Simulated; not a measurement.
# Cl on Mo(110): change of the work function

Aim: the work function of Mo(110) at several coverages of Cl (hollow site), and the dipole that each adsorbate carries.

Program: an electronic-structure code. Level of theory: plane-wave DFT, PBE, built-in PAW. Results are calculated unless marked as measured.

## (1) Starting point

The cell holds 4 atoms: 4 Mo. Its edges and angles: a = 2.728 Å, b = 2.728 Å, c = 24.682 Å, α = 90.0°, β = 90.0°, γ = 70.5°. Vacuum lies along c.

## (2) The clean slab

The bare slab comes first, as the zero from which every change is counted. The two lowest layers are held at bulk places and the upper ones relax. The dipole correction removes the false field that a one-sided slab makes across the periodic vacuum, so each face gets a flat vacuum level of its own.

input.yaml reads:

```yaml
crystal:
  lattice:
    - [2.2273863607, -1.575, 0.0]
    - [2.2273863607, 1.575, 0.0]
    - [0.0, 0.0, 24.6821590822]
  atoms:
    - { symbol: Mo, position: [0.0, 0.0, 0.3646358477] }
    - { symbol: Mo, position: [0.5, 0.5, 0.4548786159] }
    - { symbol: Mo, position: [0.0, 0.0, 0.5451213841] }
    - { symbol: Mo, position: [0.5, 0.5, 0.6353641523] }
kpoints:
  mp_grid: { grid: [12, 12, 1] }
hamiltonian:
  xc: pbe
scf:
  occupations: { method: fermi_dirac, width: 0.1 }
  convergence: { dr2_threshold: 1.0e-08 }
efield:
  axis: 3
  dipole_correction: true
  ramp_position: 0.97
  ramp_width: 0.06
relax:
  f_tol: 0.02
  max_steps: 60
  constraints: [{ sites: [0, 1] }]
output:
  write_potential: true
  write_density: true
  volumetric_format: npy
```

Started as:

```sh
$ dft run input.yaml --threads 4 --pin off --max-ram 16384MiB --backend cpu --events-out ev --progress --plain --runs-dir out
```

Numbers of over 12 decimals in the logs are rounded to 6 here.

Log:

```text
Engine: dft, aarch64-unknown-linux-gnu
Pseudopotentials: kind: paw
Pseudopotential: Mo, paw, valence charge 14, recommended cutoff 420 eV (normal), Mo.paw
Functional definition: PBE
  parameter kappa = 0.804
  parameter beta = 0.066725
  exchange = pbe_x(kappa = kappa, mu = beta*pi^2/3)
  correlation = pbe_c(beta = beta)
Crystal: 4 atoms, lattice volume = 173.177 Å³
Basis set: ecut = 420 eV, 3445 PW (Γ), exchange–correlation on 40×40×360 points (8 copies of the dense FFT grid, shifted against one another)
Bands: 34, of which v1, the nominal top of the filled ones, is band 28 counted from 1 (27 counted from 0)
Symmetry: 4 space group operations
k-points: 43 of 144
Non-local potential: Mo, projectors of the file, l = 0: 3, l = 1: 2, l = 2: 2, l = 3: 1
PAW form: soft (Blöchl's): semilocal exchange-correlation on the pseudo side does not see the compensation charge
PAW one-centre angular grid: Mo, 590 points (default); XC on 64 Gauss nodes
Initial density: superposition of atomic densities (neutral atoms: chi_scale 0, normalization atom), corrected by the library's trained network
Initial wavefunctions: pseudopotential atomic-orbital guess
Functional: x = pbe(κ = 0.804, μ = 0.219515), c = pbe(β = 0.066725)
SCF iter   1: F=—  HF=-19821.647128 eV  |F-HF|=—  |Δ(HF+E_count)|=         —  Δρ=3.78e-3  dr2=1.40e-1  ethr=1.77e-3  p=-0.000 e·Å  D=-4.77e-14 V/Å  ΔV_dip=0.00 eV  dr2_dipole=1.17e-6  V_vac-E_F(+/−)=4.86/4.86 eV  ⟨swp⟩=8.9  Hψ=15645  notcnv=0  defer=5
efield: sawtooth ramp at fractional position 0.9700 (set: `efield.ramp_position`, or a place that a band, a saddle search or an elastic batch's reference lends), width 0.0600; the density the first Hamiltonian is built on has a dipole p = -0.000 e·Å; the dipole correction subtracts the counter field D = -4.77e-14 V/Å, which shifts the + side's vacuum level by +0.00 eV against the − side's; the planar-averaged density in the ramp window peaks in size at 1.4e-5 e/Å³
automatic band count: the SCF goes on with 40 bands, as 34 were too few: the levels above may hold too much charge
preconditioner: auto → LDOS  [metal: Δε(μ)=0.026 eV  Ē_g=5.170 eV  σ=0.100 eV  W_gap=0.07  n_scr=16 (ndim 8)  ℏωp=13.8 eV  f_vac=0.563  D(μ)=3.57/eV (n_scr^D=14)  β→1.0]
SCF iter   2: F=—  HF=-19821.643445 eV  |F-HF|=—  |Δ(HF+E_count)|=   3.68e-3  Δρ=1.93e-3  dr2=1.96e-2  ethr=2.50e-4  p=0.000 e·Å  D=4.94e-6 V/Å  ΔV_dip=-0.00 eV  dr2_dipole=1.04e-6  V_vac-E_F(+/−)=4.70/4.70 eV  ⟨swp⟩=2.1  Hψ=2763  notcnv=0  defer=21
SCF iter   3: F=—  HF=-19821.641432 eV  |F-HF|=—  |Δ(HF+E_count)|=   2.01e-3  Δρ=5.02e-4  dr2=1.45e-3  ethr=3.50e-5  p=0.000 e·Å  D=3.71e-6 V/Å  ΔV_dip=-0.00 eV  dr2_dipole=1.26e-7  V_vac-E_F(+/−)=4.72/4.72 eV  ⟨swp⟩=2.2  Hψ=2388  notcnv=0  defer=21
SCF iter   4: F=—  HF=-19821.641192 eV  |F-HF|=—  |Δ(HF+E_count)|=   2.41e-4  Δρ=1.36e-4  dr2=7.48e-5  ethr=2.60e-6  p=0.000 e·Å  D=1.73e-6 V/Å  ΔV_dip=-0.00 eV  dr2_dipole=3.26e-8  V_vac-E_F(+/−)=4.71/4.71 eV  ⟨swp⟩=3.0  Hψ=2598  notcnv=0  defer=21
SCF iter   5: F=—  HF=-19821.641212 eV  |F-HF|=—  |Δ(HF+E_count)|=   2.06e-5  Δρ=3.96e-5  dr2=6.14e-6  ethr=1.34e-7  p=0.000 e·Å  D=1.84e-7 V/Å  ΔV_dip=-0.00 eV  dr2_dipole=7.59e-10  V_vac-E_F(+/−)=4.70/4.70 eV  ⟨swp⟩=2.6  Hψ=2473  notcnv=0  defer=21
SCF iter   6: F=—  HF=-19821.641292 eV  |F-HF|=—  |Δ(HF+E_count)|=   7.97e-5  Δρ=1.55e-5  dr2=8.69e-7  ethr=1.10e-8  p=-0.000 e·Å  D=-9.75e-8 V/Å  ΔV_dip=0.00 eV  dr2_dipole=2.59e-12  V_vac-E_F(+/−)=4.70/4.70 eV  ⟨swp⟩=2.1  Hψ=2413  notcnv=0  defer=21
SCF iter   7: F=—  HF=-19821.641293 eV  |F-HF|=—  |Δ(HF+E_count)|=   4.78e-7  Δρ=4.02e-6  dr2=7.38e-8  ethr=1.55e-9  p=-0.000 e·Å  D=-1.25e-7 V/Å  ΔV_dip=0.00 eV  dr2_dipole=3.69e-11  V_vac-E_F(+/−)=4.69/4.69 eV  ⟨swp⟩=2.1  Hψ=2303  notcnv=0  defer=21
SCF iter   8: F=-19821.641293 eV  HF=-19821.641293 eV  |F-HF|=4.27e-9  |Δ(HF+E_count)|=   8.39e-8  Δρ=1.47e-6  dr2=6.62e-9  ethr=1.79e-11  p=-0.000 e·Å  D=-2.43e-8 V/Å  ΔV_dip=0.00 eV  dr2_dipole=1.83e-12  V_vac-E_F(+/−)=4.69/4.69 eV  ⟨swp⟩=10.7  Hψ=11440  notcnv=0
SCF 1 converged in 8 iterations: F = -19821.641293 eV  dr2 = 6.62e-9
  greatest PAW one-centre occupation: 0.998 electrons in one spin orbital (limit 2), on the Mo atom at site 0 (counted from 0), in its partial waves of l = 0
relax step   1: F+E_penalty+E_count = -19821.64129266 eV  Δ(F+E_penalty+E_count) = +0.000e0 eV  max|allowed force component| = 6.071e-1 eV/Å  Δτ_max = 0.0000 Å  (8 SCF iters, accepted)
Bands: 40, of which v1, the nominal top of the filled ones, is band 28 counted from 1 (27 counted from 0)
Initial density: handed on by an earlier stage of this run
Initial wavefunctions: those handed on with the density
iter 1 solved again at ethr=6.81e-4 eV; its pass at ethr=3.10e-3 eV (dr2=3.81e-1 eV) is discarded
SCF iter   1: F=—  HF=-19821.655302 eV  |F-HF|=—  |Δ(HF+E_count)|=         —  Δρ=9.01e-3  dr2=3.79e-1  ethr=6.81e-4  p=0.000 e·Å  D=7.11e-7 V/Å  ΔV_dip=-0.00 eV  dr2_dipole=2.16e-3  V_vac-E_F(+/−)=4.71/4.71 eV  ⟨swp⟩=1.6  Hψ=6582  notcnv=0  defer=26
efield: sawtooth ramp at fractional position 0.9700 (set: `efield.ramp_position`, or a place that a band, a saddle search or an elastic batch's reference lends), width 0.0600; the density the first Hamiltonian is built on has a dipole p = 0.000 e·Å; the dipole correction subtracts the counter field D = 7.11e-7 V/Å, which shifts the + side's vacuum level by -0.00 eV against the − side's; the planar-averaged density in the ramp window peaks in size at 3.6e-6 e/Å³
preconditioner: auto → LDOS  [metal: Δε(μ)=0.032 eV  Ē_g=5.280 eV  σ=0.100 eV  W_gap=0.08  n_scr=16 (ndim 8)  ℏωp=13.8 eV  f_vac=0.569  D(μ)=3.64/eV (n_scr^D=14)  β→1.0]
SCF iter   2: F=—  HF=-19821.637650 eV  |F-HF|=—  |Δ(HF+E_count)|=   1.77e-2  Δρ=4.01e-3  dr2=1.08e-1  ethr=6.78e-4  p=0.007 e·Å  D=7.44e-3 V/Å  ΔV_dip=-0.18 eV  dr2_dipole=1.22e-3  V_vac-E_F(+/−)=4.51/4.69 eV  ⟨swp⟩=2.3  Hψ=2710  notcnv=0  defer=26
SCF iter   3: F=—  HF=-19821.629266 eV  |F-HF|=—  |Δ(HF+E_count)|=   8.38e-3  Δρ=1.79e-3  dr2=1.82e-2  ethr=1.92e-4  p=0.006 e·Å  D=6.37e-3 V/Å  ΔV_dip=-0.16 eV  dr2_dipole=2.87e-4  V_vac-E_F(+/−)=4.55/4.71 eV  ⟨swp⟩=2.4  Hψ=3010  notcnv=0  defer=26
SCF iter   4: F=—  HF=-19821.625514 eV  |F-HF|=—  |Δ(HF+E_count)|=   3.75e-3  Δρ=4.20e-4  dr2=7.00e-4  ethr=3.26e-5  p=0.007 e·Å  D=7.29e-3 V/Å  ΔV_dip=-0.18 eV  dr2_dipole=1.75e-5  V_vac-E_F(+/−)=4.52/4.70 eV  ⟨swp⟩=3.0  Hψ=2790  notcnv=0  defer=26
[...]
SCF iter   2: F=—  HF=-19821.665870 eV  |F-HF|=—  |Δ(HF+E_count)|=   3.93e-3  Δρ=2.32e-3  dr2=4.41e-2  ethr=1.98e-4  p=0.006 e·Å  D=6.20e-3 V/Å  ΔV_dip=-0.15 eV  dr2_dipole=3.08e-3  V_vac-E_F(+/−)=4.55/4.71 eV  ⟨swp⟩=2.0  Hψ=2812  notcnv=0  defer=26
SCF iter   3: F=—  HF=-19821.662933 eV  |F-HF|=—  |Δ(HF+E_count)|=   2.94e-3  Δρ=8.29e-4  dr2=4.40e-3  ethr=7.87e-5  p=0.006 e·Å  D=6.03e-3 V/Å  ΔV_dip=-0.15 eV  dr2_dipole=6.38e-4  V_vac-E_F(+/−)=4.55/4.70 eV  ⟨swp⟩=2.0  Hψ=2291  notcnv=0  defer=26
SCF iter   4: F=—  HF=-19821.662283 eV  |F-HF|=—  |Δ(HF+E_count)|=   6.51e-4  Δρ=2.74e-4  dr2=4.17e-4  ethr=7.86e-6  p=0.005 e·Å  D=5.31e-3 V/Å  ΔV_dip=-0.13 eV  dr2_dipole=6.02e-5  V_vac-E_F(+/−)=4.57/4.70 eV  ⟨swp⟩=3.5  Hψ=3106  notcnv=0  defer=26
SCF iter   5: F=—  HF=-19821.662246 eV  |F-HF|=—  |Δ(HF+E_count)|=   3.68e-5  Δρ=7.82e-5  dr2=1.95e-5  ethr=7.45e-7  p=0.005 e·Å  D=5.03e-3 V/Å  ΔV_dip=-0.12 eV  dr2_dipole=1.51e-6  V_vac-E_F(+/−)=4.57/4.70 eV  ⟨swp⟩=2.5  Hψ=2546  notcnv=0  defer=26
SCF iter   6: F=—  HF=-19821.662253 eV  |F-HF|=—  |Δ(HF+E_count)|=   7.25e-6  Δρ=2.97e-5  dr2=1.84e-6  ethr=3.47e-8  p=0.005 e·Å  D=4.92e-3 V/Å  ΔV_dip=-0.12 eV  dr2_dipole=6.05e-9  V_vac-E_F(+/−)=4.57/4.70 eV  ⟨swp⟩=2.1  Hψ=2333  notcnv=0  defer=26
SCF iter   7: F=—  HF=-19821.662328 eV  |F-HF|=—  |Δ(HF+E_count)|=   7.45e-5  Δρ=1.27e-5  dr2=5.17e-7  ethr=3.28e-9  p=0.005 e·Å  D=4.84e-3 V/Å  ΔV_dip=-0.12 eV  dr2_dipole=2.83e-8  V_vac-E_F(+/−)=4.58/4.70 eV  ⟨swp⟩=2.1  Hψ=2436  notcnv=0  defer=26
SCF iter   8: F=—  HF=-19821.662328 eV  |F-HF|=—  |Δ(HF+E_count)|=   8.29e-8  Δρ=2.78e-6  dr2=3.22e-8  ethr=9.24e-10  p=0.005 e·Å  D=4.83e-3 V/Å  ΔV_dip=-0.12 eV  dr2_dipole=1.60e-9  V_vac-E_F(+/−)=4.58/4.70 eV  ⟨swp⟩=2.8  Hψ=3061  notcnv=0  defer=26
SCF iter   9: F=-19821.662328 eV  HF=-19821.662328 eV  |F-HF|=6.62e-9  |Δ(HF+E_count)|=   1.90e-8  Δρ=8.02e-7  dr2=1.26e-9  ethr=1.79e-11  p=0.005 e·Å  D=4.82e-3 V/Å  ΔV_dip=-0.12 eV  dr2_dipole=8.06e-15  V_vac-E_F(+/−)=4.58/4.70 eV  ⟨swp⟩=10.1  Hψ=11130  notcnv=0
SCF 3 converged in 9 iterations: F = -19821.662328 eV  dr2 = 1.26e-9
relax step   3: F+E_penalty+E_count = -19821.66232783 eV  Δ(F+E_penalty+E_count) = -2.104e-2 eV  max|allowed force component| = 1.718e-1 eV/Å  Δτ_max = 0.0695 Å  (9 SCF iters, accepted)
SCF iter   1: F=—  HF=-19821.663916 eV  |F-HF|=—  |Δ(HF+E_count)|=         —  Δρ=8.39e-4  dr2=3.50e-3  ethr=6.23e-5  p=0.005 e·Å  D=4.82e-3 V/Å  ΔV_dip=-0.12 eV  dr2_dipole=1.17e-4  V_vac-E_F(+/−)=4.57/4.69 eV  ⟨swp⟩=2.4  Hψ=3395  notcnv=0  defer=26
efield: sawtooth ramp at fractional position 0.9700 (set: `efield.ramp_position`, or a place that a band, a saddle search or an elastic batch's reference lends), width 0.0600; the density the first Hamiltonian is built on has a dipole p = 0.005 e·Å; the dipole correction subtracts the counter field D = 4.82e-3 V/Å, which shifts the + side's vacuum level by -0.12 eV against the − side's; the planar-averaged density in the ramp window peaks in size at 4.2e-6 e/Å³
preconditioner: auto → LDOS  [metal: Δε(μ)=0.010 eV  Ē_g=5.198 eV  σ=0.100 eV  W_gap=0.02  n_scr=16 (ndim 8)  ℏωp=13.8 eV  f_vac=0.567  D(μ)=3.47/eV (n_scr^D=14)  β→1.0]
SCF iter   2: F=—  HF=-19821.663778 eV  |F-HF|=—  |Δ(HF+E_count)|=   1.38e-4  Δρ=4.26e-4  dr2=1.37e-3  ethr=6.24e-6  p=0.004 e·Å  D=4.06e-3 V/Å  ΔV_dip=-0.10 eV  dr2_dipole=2.10e-5  V_vac-E_F(+/−)=4.60/4.70 eV  ⟨swp⟩=2.0  Hψ=2569  notcnv=0  defer=26
SCF iter   3: F=—  HF=-19821.663680 eV  |F-HF|=—  |Δ(HF+E_count)|=   9.75e-5  Δρ=1.70e-4  dr2=1.67e-4  ethr=2.44e-6  p=0.004 e·Å  D=4.18e-3 V/Å  ΔV_dip=-0.10 eV  dr2_dipole=3.14e-6  V_vac-E_F(+/−)=4.59/4.69 eV  ⟨swp⟩=2.0  Hψ=2242  notcnv=0  defer=26
SCF iter   4: F=—  HF=-19821.663648 eV  |F-HF|=—  |Δ(HF+E_count)|=   3.23e-5  Δρ=4.02e-5  dr2=5.53e-6  ethr=2.98e-7  p=0.004 e·Å  D=4.07e-3 V/Å  ΔV_dip=-0.10 eV  dr2_dipole=5.62e-7  V_vac-E_F(+/−)=4.60/4.70 eV  ⟨swp⟩=3.4  Hψ=3040  notcnv=0  defer=26
SCF iter   5: F=—  HF=-19821.663725 eV  |F-HF|=—  |Δ(HF+E_count)|=   7.67e-5  Δρ=1.23e-5  dr2=5.71e-7  ethr=9.88e-9  p=0.004 e·Å  D=3.99e-3 V/Å  ΔV_dip=-0.10 eV  dr2_dipole=4.19e-8  V_vac-E_F(+/−)=4.60/4.70 eV  ⟨swp⟩=2.7  Hψ=2627  notcnv=0  defer=26
SCF iter   6: F=—  HF=-19821.663725 eV  |F-HF|=—  |Δ(HF+E_count)|=   2.10e-7  Δρ=3.79e-6  dr2=5.79e-8  ethr=1.02e-9  p=0.004 e·Å  D=3.95e-3 V/Å  ΔV_dip=-0.10 eV  dr2_dipole=2.24e-9  V_vac-E_F(+/−)=4.60/4.70 eV  ⟨swp⟩=2.3  Hψ=2351  notcnv=0  defer=26
SCF iter   7: F=-19821.663725 eV  HF=-19821.663725 eV  |F-HF|=3.88e-9  |Δ(HF+E_count)|=   3.93e-8  Δρ=1.56e-6  dr2=8.52e-9  ethr=1.79e-11  p=0.004 e·Å  D=3.94e-3 V/Å  ΔV_dip=-0.10 eV  dr2_dipole=2.54e-10  V_vac-E_F(+/−)=4.60/4.70 eV  ⟨swp⟩=10.8  Hψ=11535  notcnv=0
SCF 4 converged in 7 iterations: F = -19821.663725 eV  dr2 = 8.52e-9
relax step   4: F+E_penalty+E_count = -19821.66372504 eV  Δ(F+E_penalty+E_count) = -1.397e-3 eV  max|allowed force component| = 6.160e-3 eV/Å  Δτ_max = 0.0105 Å  (7 SCF iters, accepted)
NSCF: frozen V_eff on 43 k-points
the band table was solved once a step of the walk had ended and its energy, with any forces and stress, was formed, with the checks that follow a solve (8320 applications of the Hamiltonian). They found nothing against the state; the energy, forces and stress were not computed again (output.eigenvalues in the input reference)
SCF converged after 7 iterations
Free energy (F): -19821.663725 eV
Harris-Foulkes:  -19821.663725 eV  (|F-HF|=3.88e-9)
Internal energy: -19821.546906 eV  (E = F + TS)
E sigma→0 (E₀):  -19821.605316 eV
Entropy (-TS):   -0.116819 eV (-29.205 meV/atom)
Fermi energy:    4.749028 eV
Dipole field:    D = 0.003959 V/Å  (p = 0.003789 e·Å, saw-weighted, corrected)
Work function:   Φ+ = 4.5981 eV   Φ− = 4.6959 eV
Levels:          The Fermi level and band energies are counted from a zero that moves with the ramp; work functions are not
--- Per-component energies (eV) ---
  E_band       = -1128.803101
  E_kinetic    = 1758.636077
  E_local      = -73076.344926  (includes V_loc(G=0)·N_el)
  E_nonlocal   = 573.008626
  E_hartree    = 35551.714988
  E_xc         = -730.509318
  E_vxc        = -911.323818  (∫ρ·V_xc dr)
  E_paw        = -12805.328642  (= ΣΔE_a)
  E_vpaw       = -576.218629  (= ΣTr[D̂ρ^β])
  E_aug_tail   = 0.000170  (compensation charges beyond the density's cutoff)
  E_efield     = 0.000007  (sawtooth field / dipole correction)
  E_vefield    = 0.002053  (∫n·V_field dr)
  E_ewald      = 28907.276112
  E_smearing   = -0.116819  (= −TS)
  E_closure    = -0.000000  (closes the sum)
  Σ components = -19821.663725   (vs F -19821.663725, Δ=0.00e0)
--- Forces (eV/Å), atoms counted from 1 ---
  atom   1  Mo     0.00000000     0.00000000     0.48968382
  atom   2  Mo     0.00000000    -0.00000000    -0.48732685
  atom   3  Mo     0.00000000    -0.00000000    -0.00615989
  atom   4  Mo     0.00000000     0.00000000     0.00374740
  max |Σ_I F_I| component: 5.55e-5 eV/Å
--- Band table (eV; the first three rows and the last of 43) ---
  k-point 0: bands = [... 24 lower, 3.2679, 3.3587, 3.5222, 3.7666, 4.8655, 5.1015, 5.8499, 5.9160, ... 8 higher]
  k-point 1: bands = [... 24 lower, 3.1262, 3.2374, 3.5562, 3.9741, 4.5550, 5.1890, 5.4643, 5.7715, ... 8 higher]
  k-point 2: bands = [... 24 lower, 2.9540, 3.0742, 3.7021, 3.9784, 4.4501, 4.6794, 5.6510, 5.7078, ... 8 higher]
  k-point 42: bands = [... 24 lower, 3.2412, 5.2680, 5.2859, 5.5507, 5.7353, 6.1980, 7.4154, 7.7054, ... 8 higher]
--- Relaxed structure (4 steps of the walk, 3 accepted, 0 SCFs on fresh bases) ---
  F+E_penalty+E_count = -19821.66372504 eV   max|allowed force component| = 6.160e-3 eV/Å
  atoms:
    - { symbol: Mo, position: [0.0, 0.0, 0.364636] }
    - { symbol: Mo, position: [0.500000, 0.500000, 0.454879] }
    - { symbol: Mo, position: [-3.9180990042764115e-19, 3.9180990042764115e-19, 0.546022] }
    - { symbol: Mo, position: [0.500000, 0.500000, 0.632974] }
```

Elapsed: 26 s, on 4 threads of Arm Neoverse V1, shared host; peak memory 0.6 GiB.

The steps of the relaxation:

```tsv
step	energy less that of the first step (eV)	largest force component (eV/Å)
1	0.0000	0.6071
2	0.0156	0.8030
3	-0.0210	0.1718
4	-0.0224	0.0062
```

Relaxation step 2 was tried and not accepted.

The run keeps the 4 symmetry operations that it works with, so distortions that break them were not tested.

The atoms that moved most (Å):

```tsv
atom	dx	dy	dz	length
Mo4	0.000	0.000	-0.059	0.059
Mo3	0.000	0.000	0.022	0.022
```

The relaxed structure:

```xyz
4
Lattice="2.2274 -1.5750 0.0000 2.2274 1.5750 0.0000 0.0000 0.0000 24.6822" Properties=species:S:1:pos:R:3
Mo    0.0000    0.0000    9.0000
Mo    2.2274    0.0000   11.2274
Mo    0.0000    0.0000   13.4770
Mo    2.2274    0.0000   15.6232
```

This step gave:

```yaml
energy_at_zero_smearing: -19821.6053 eV
work_function_upper_face: 4.598 eV
work_function_lower_face: 4.696 eV
dipole_along_the_normal: 0.003789 e·Å
step_between_the_vacuum_levels: -0.09771 eV
```

Running mean over 2.227 Å of the planar mean; the ramp of the sawtooth is left out. Table of electron's electrostatic potential energy less the Fermi level by z:

```tsv
z (Å)	electron's electrostatic potential energy less the Fermi level (eV)
3.5	4.70
4.0	4.69
4.5	4.69
5.0	4.68
5.5	4.65
6.0	4.55
6.5	4.23
7.0	3.21
7.5	-0.134
8.0	-5.98
8.5	-10.8
9.0	-12.4
9.5	-12.6
10.0	-12.7
10.5	-12.8
11.0	-12.9
11.5	-12.9
12.0	-12.7
12.5	-12.7
13.0	-12.8
13.5	-13.0
14.0	-13.4
14.5	-13.7
15.0	-13.3
15.5	-12.7
16.0	-11.5
16.5	-7.48
17.0	-1.49
17.5	2.59
18.0	3.99
18.5	4.41
19.0	4.54
19.5	4.58
20.0	4.59
20.5	4.60
21.0	4.60
21.5	4.60
```

The relaxation took 4 steps and lowered the energy by 0.022 eV; the largest force on the free atoms ends at 0.0062 eV/Å.

The work function of the upper face is 4.60 eV.

(Continued in part 2 of 4.)

[Logs are printed without paths, hosts, clocks, repeated set-up lines and the standing remarks that a program may print on its own settings, such as how far it seeks lower states.]

[Hosts, paths, dates, database ids (printed as entryN), source tags and the programs' standing remarks are cut or masked in the printed files.]

[Maps of the electrostatic potential energy from the program leave out the sawtooth potential of an applied field or a dipole correction, so their vacuum need not be flat; planar profiles and work functions include it.]
